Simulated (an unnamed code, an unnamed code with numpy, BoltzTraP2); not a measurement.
## RbZnBr3 (invented, started as perovskite): |S| of electrons against n = N_ionised, fitted and tested on a withheld row

System: RbZnBr3 (invented, started as perovskite), 1 Rb, 1 Zn and 3 Br in the cell, space group Pm-3m. Cell as run: a = 5.199, b = 5.199, c = 5.199 Å, angles 90.0, 90.0, 90.0°, 5 atoms. From the study “What limits the mobility in RbZnBr3 (invented, started as perovskite)”.

Method: DFT PBEsol, scalar-relativistic, plane waves, PAW (unnamed code). Settings shared by all rows: cutoff 420 eV. The relaxation-time mobilities include in-scattering, computed again from the inputs after a first pass without it. The continuum model cannot tell whether a carrier traps itself on a few atoms, as holes do in many halides and oxides. Two models stand side by side: the polaron model dresses the carrier and counts polar modes alone, while the relaxation-time model keeps the bare mass and adds acoustic and impurity scattering, so their mobilities need not agree. Hellwarth's formula also reads low where kT is well under the phonon energy, by about 3kT/2ħω. These are closed-form models on parabolic, isotropic bands, good for trends.

Parabolic valleys; elastic rates added, polar scattering with in-scattering (Rode's ladder).

The table, with one value held back:

```
n = N_ionised (cm⁻³)  |S| of electrons (μV/K)
            1.000e15                      804
            1.000e16                        ?
            1.000e17                      409
            1.000e18                      222
            1.000e19                       73
            1.000e20                       16
```

Q: Fit the rows given and predict the |S| of electrons at n = N_ionised = 1.000e16 cm⁻³.

**Law.** For a non-degenerate semiconductor the Seebeck coefficient moves by (k/e) ln 10 = 198 μV/K for each decade of carriers, a straight line in log10 n. Only rows with |S| over 200 μV/K (a picked bound, near the onset of degeneracy) and past any maximum of |S| are used. In symbols, S = c0 + c1 log10 n, with |S| of electrons in μV/K.

**Fit.** Least squares on 3 rows: the means are 16.6667 for log10 n and 478.333 for the value; the sums about the means are Sxx = 4.66667 and Sxy = -907.667. So c1 = Sxy/Sxx = -194.5 and c0 = 478.333 − c1 × 16.6667 = 3720.

```
n = N_ionised (cm⁻³)  log10 n  computed    fit  computed − fit
            1.000e15       15       804  802.5             1.5
            1.000e17       17       409  413.5            -4.5
            1.000e18       18       222    219               3
```

The slope is -194 μV/K a decade, 98 % of the non-degenerate 198.

**Prediction.** At n = N_ionised = 1.000e16 cm⁻³, log10 n = 16, so the law predicts 608 μV/K. The computed value is 606 μV/K, 2 below the prediction (0.3 % of it). The row lies between fitted rows, so this is an interpolation.

Measured cost of this study's runs, whether or not they are used above (PBEsol, RbZnBr3, 5 atoms), all on 4 threads of Intel Xeon Platinum 8488C (Sapphire Rapids), shared host:

| program | run | k-mesh | cutoff | dense mesh | runs | wall time |
| --- | --- | --- | --- | --- | --- | --- |
| unnamed code | SCF | 4×4×4 | 420 eV | – | 1 | 0.73 s |
| unnamed code | cell relaxation | 8×8×8 | 420 eV | – | 3 | 3 to 9.1 s each |
| unnamed code | SCF, dense-mesh levels and bands, from a saved state | 8×8×8 | 420 eV | 10×10×10 | 1 | 3.5 s |
| unnamed code | SCF and states at listed k-points, from a saved state | 8×8×8 | 420 eV | – | 1 | 4 s |
| BoltzTraP2 | BoltzTraP2 interpolation and integration | – | – | 10×10×10 | 1 | 3.9 s |
| unnamed code | SCF and states at listed k-points | 6×6×6 | 420 eV | – | 6 | 1.4 to 2.4 s each |
| unnamed code | SCF | 6×6×6 | 420 eV | – | 1 | 6.9 s |
| unnamed code | DFPT phonons | 8×8×8 | 420 eV | – | 1 | 75 s |

[Launcher and loader lines and one remark on files are left out of these logs.]

[Logs are printed without paths, hosts, clocks, repeated set-up lines and the standing remarks that a program may print on its own settings, such as how far it seeks lower states.]

[Hosts, paths, dates, database ids (printed as entryN), source tags and the programs' standing remarks are cut or masked in the printed files.]
